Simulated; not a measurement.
Records of electronic-structure calculations.

```cif
data_becutecl
_symmetry_space_group_name_H-M 'Pmm2'
_symmetry_Int_Tables_number 25
_cell_length_a 3.8713
_cell_length_b 3.9375
_cell_length_c 10.3386
_cell_angle_alpha 90.000
_cell_angle_beta 90.000
_cell_angle_gamma 90.000
_cell_volume 157.60
loop_
_atom_site_label
_atom_site_type_symbol
_atom_site_symmetry_multiplicity
_atom_site_Wyckoff_symbol
_atom_site_fract_x
_atom_site_fract_y
_atom_site_fract_z
_atom_site_occupancy
Be1 Be 1 a 0.00000 0.00000 0.98101 1
Be2 Be 1 d 0.50000 0.50000 0.24855 1
Cl1 Cl 1 c 0.50000 0.00000 0.64761 1
Cl2 Cl 1 b 0.00000 0.50000 0.87501 1
Cu1 Cu 1 a 0.00000 0.00000 0.51665 1
Cu2 Cu 1 d 0.50000 0.50000 0.74645 1
Te1 Te 1 c 0.50000 0.00000 0.10813 1
Te2 Te 1 b 0.00000 0.50000 0.37660 1
_calc_subject '(BeTe)2(CuCl)2 [001] superlattice, started as zinc blende: the cell at rest'
_calc_method 'DFT LDA, scalar-relativistic, plane waves, PAW'
_calc_program 'unnamed code'
_calc_settings_of_one_run 'cutoff 420 eV, 12×12×4 k-mesh, Methfessel-Paxton occupations, smearing width 0.2 eV'
_calc_cost '4 runs, 9.2 min in all on 4 threads of Arm Neoverse V1, shared host (the runs of this entry)'
_calc_notes 'The structure was built from a prototype and need not be the compound’s stable phase. Spin-orbit coupling is left out, which can matter for the heavy elements here. The starting cell was built on a prototype and not taken from a measurement, so the phase need not exist.'
_calc_space_group_after_relaxation_within_0p01_a 'Pmm2'
_calc_lattice_constant_a '3.871 Å'
_calc_lattice_constant_b '3.938 Å'
_calc_lattice_constant_c '10.339 Å'
_calc_volume_per_atom '19.7 Å³'
```

[Logs are printed without paths, hosts, clocks, repeated set-up lines and the standing remarks that a program may print on its own settings, such as how far it seeks lower states.]

[Hosts, paths, dates, database ids (printed as entryN), source tags and the programs' standing remarks are cut or masked in the printed files.]
